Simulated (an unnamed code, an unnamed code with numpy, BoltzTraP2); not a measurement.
# Strain and the band edges of Ga2SbP (invented, CuAu-ordered zincblende type), part 2 of 2

Wanted: volume and shear deformation potentials of Ga2SbP (invented, CuAu-ordered zincblende type), with elastic constants from the same runs. The cell was relaxed beforehand at this level; its volume lies 2.5 % over that of the starting entry.

unnamed code; DFT PBEsol, scalar-relativistic, plane waves, PAW.

So far. Step 5 (Strained cell: uniform, -0.5 %): The pressure is 1.00 GPa.

### 8. Strained cell: along z, +0.5 % (continued)

From the run's Fermi level; bands 1 to 23 are filled. Levels at the listed points:

```csv
k1,k2,k3,band 21 (eV),band 22 (eV),band 23 (eV),band 24 (eV),band 25 (eV),band 26 (eV)
0,0,0,-0.3325,-0.0381,-0.0381,0.0372,0.8476,1.609
0,0.5,0.5,-1.509,-1.385,-0.5527,0.1847,1.038,3.503
0.5,0,0.5,-1.509,-1.385,-0.5527,0.1847,1.038,3.503
0.5,0.5,0,-2.918,-2.918,-2.576,0.691,0.9675,0.9675
0,0,0,-0.3325,-0.0381,-0.0381,0.0372,0.8476,1.609
```

### 9. Strained cell: along z, -0.5 %

The opposite sign, so that central differences cancel the even orders.

The cell differs from the one that the last finished run ended in (c 5.824 → 5.766 Å).

Input file input.yaml:

```yaml
crystal:
  lattice:
    - [4.0754586524, 0.0, 0.0]
    - [0.0, 4.0754586524, 0.0]
    - [0.0, 0.0, 5.7656251461]
  atoms:
    - { symbol: P, position: [0.0, 0.0, 0.0] }
    - { symbol: Sb, position: [0.5, 0.5, 0.5] }
    - { symbol: Ga, position: [0.0, 0.5, 0.2234669371] }
    - { symbol: Ga, position: [0.5, 0.0, 0.7765330629] }
kpoints:
  mp_grid: { grid: [8, 8, 6] }
hamiltonian:
  xc: pbesol
scf:
  occupations: { method: gaussian, width: 0.01 }
  n_extra_bands: 8
output:
  forces: true
  stress: true
  eigenvalues: true
  eigenstates:
    kpoints:
      - [0.0, 0.0, 0.0]
      - [0.0, 0.5, 0.5]
      - [0.5, 0.0, 0.5]
      - [0.5, 0.5, 0.0]
      - [0.0, 0.0, 0.0]
  write_potential: true
  volumetric_format: npy
relax:
  adjacent_minimum: "off"
  f_tol: 0.002
  max_steps: 30
```

On the command line:

```sh
dft run input.yaml --threads 2 --pin off --max-ram 5120MiB --backend cpu --events-out ev --progress --plain --runs-dir out
```

Numbers of over 12 decimals in the logs are rounded to 6 here.

The program printed:

```text
[...]
Crystal: 4 atoms, lattice volume = 95.763 Å³
Basis set: ecut = 420 eV, 1875 PW (Γ), exchange–correlation on 60×60×80 points (8 copies of the dense FFT grid, shifted against one another)
Bands: 31, of which v1, the nominal top of the filled ones, is band 23 counted from 1 (22 counted from 0)
Symmetry: 8 space group operations
[...]
k-point 59: bands = [... 19 lower, 4.0281, 4.0281, 4.1418, 4.2391, 11.6899, 11.6899, 11.8165, 12.1698, ... 4 higher]
--- Relaxed structure (3 steps of the walk, 3 accepted, 0 SCFs on fresh bases) ---
  F+E_penalty+E_count = -14635.30335833 eV   max|allowed force component| = 1.231e-5 eV/Å
  atoms:
    - { symbol: P, position: [0, 0.0, 0] }
    - { symbol: Sb, position: [0.5, 0.5, 0.500000] }
    - { symbol: Ga, position: [0, 0.5, 0.223347] }
    - { symbol: Ga, position: [0.5, 0.0, 0.776653] }
[key lines of the parts left out:]
SCF converged after 3 iterations
Free energy (F): -14635.303358 eV
Fermi energy:    7.820648 eV
P = ⅓ Tr σ = 0.3226 GPa (3.226 kbar)
```

Wall time 12 s (2 threads of Intel Xeon 6975P-C (Granite Rapids), shared host); peak memory 0.52 GiB; 23 s of CPU time.

From the run's Fermi level; bands 1 to 23 are filled. Levels at the listed points:

```csv
k1,k2,k3,band 21 (eV),band 22 (eV),band 23 (eV),band 24 (eV),band 25 (eV),band 26 (eV)
0,0,0,-0.2957,-0.0602,-0.0602,0.0596,0.7794,1.603
0,0.5,0.5,-1.484,-1.362,-0.6066,0.1909,1.085,3.542
0.5,0,0.5,-1.484,-1.362,-0.6066,0.1909,1.085,3.542
0.5,0.5,0,-2.928,-2.928,-2.592,0.6887,0.9861,0.9861
0,0,0,-0.2957,-0.0602,-0.0602,0.0596,0.7794,1.603
```

### 10. Deformation potentials

Levels of different cells share no zero. Differences between bands need none; single edges are taken against the potential at the nuclei and a deep semicore band.

This step: DFT PBEsol, scalar-relativistic, plane waves, PAW (unnamed code with numpy post-processing).

This step gave:

```yaml
modulus_for_uniform_scaling_voigt: 64.9 GPa
conduction_volume_potential: -4.771 eV, from the deepest semicore band
valence_volume_potential: -1.538 eV, from the deepest semicore band
longitudinal_constants: 125.5, 125.5, 104.4 GPa, along x, y and z of the run's Cartesian frame, ions relaxed
effective_acoustic_potentials: 4.6, 3.68 eV, electrons and holes, as the scattering model takes them: the volume part, with a shear part where a uniaxial potential or b and d were obtained; below cubic symmetry the r.m.s. over the strain directions that were run, each counted once
bulk_modulus: 64.9 GPa
volume_deformation_potential_of_the_gap: -3.233 eV, dE_gap/dlnV
pressure_coefficient_of_the_gap: 49.6 meV/GPa
```

Central differences at +-0.005; hydro per unit volume strain; mean over a degenerate set; potential at the nuclei: smooth potential under a Gaussian of 0.2 Å, mean over atoms; neither reference gives absolute potentials. Deformation, by row:

```csv
strain,band,point,kx (Å⁻¹),ky (Å⁻¹),kz (Å⁻¹),"dE/d(strain), from the electrostatic potential at the nuclei (eV)",the same from the deepest semicore band (eV),lowest branch less the mean (eV),highest branch less the mean (eV)
hydro,conduction,Γ,0,0,0,-4.986,-4.771,-,-
hydro,conduction,R,0,-0.771,-0.542,-3.385,-3.169,-,-
hydro,conduction,M,-0.771,-0.771,0,0.987,1.202,-,-
hydro,valence,Γ,0,0,0,-1.754,-1.538,0,0
xx,conduction,Γ,0,0,0,-5.608,-5.184,-,-
xx,conduction,R,0,-0.771,-0.542,-9.38,-8.956,-,-
xx,conduction,R,-0.771,0,-0.542,1.329,1.752,-,-
xx,conduction,M,-0.771,-0.771,0,2.103,2.527,-,-
xx,valence,Γ,0,0,0,-2.99,-2.566,-4.498,4.498
zz,conduction,Γ,0,0,0,-3.73,-3.933,-,-
zz,conduction,R,0,-0.771,-0.542,-2.102,-2.305,-,-
zz,conduction,M,-0.771,-0.771,0,-1.255,-1.458,-,-
zz,valence,Γ,0,0,0,0.721,0.518,0,0
```

One per cent more volume, by uniform scaling, moves the gap of 0.10 eV by -32 meV.

### 11. Summary of results

| Quantity | Value |
| --- | --- |
| modulus for uniform scaling (Voigt) | 64.9 GPa |
| conduction volume potential | -4.771 eV, from the deepest semicore band |
| valence volume potential | -1.538 eV, from the deepest semicore band |
| longitudinal constants | 125.5, 125.5, 104.4 GPa, along x, y and z of the run's Cartesian frame, ions relaxed |
| effective acoustic potentials | 4.6, 3.68 eV, electrons and holes, as the scattering model takes them: the volume part, with a shear part where a uniaxial potential or b and d were obtained; below cubic symmetry the r.m.s. over the strain directions that were run, each counted once |
| bulk modulus | 64.9 GPa |
| volume deformation potential of the gap | -3.233 eV, dE_gap/dlnV |
| pressure coefficient of the gap | 49.6 meV/GPa |

The gap changes by -3.23 eV per unit of uniform volume strain, and by 50 meV per GPa of hydrostatic pressure. Uniform shrinking of the cell opens the gap. Differences between bands need no reference. Shifts of a single edge depend on the reference, and neither one used here is absolute. Spin–orbit coupling is left out, which can shift and split bands of the heavier elements. The structure was built on a prototype and is not known to exist; its stability against other structures was not tested. The gap is so small that the bands are nearly linear at the steps used, so light masses are not given.

[Launcher and loader lines and one remark on files are left out of these logs.]

[Logs are printed without paths, hosts, clocks, repeated set-up lines and the standing remarks that a program may print on its own settings, such as how far it seeks lower states.]

[Hosts, paths, dates, database ids (printed as entryN), source tags and the programs' standing remarks are cut or masked in the printed files.]
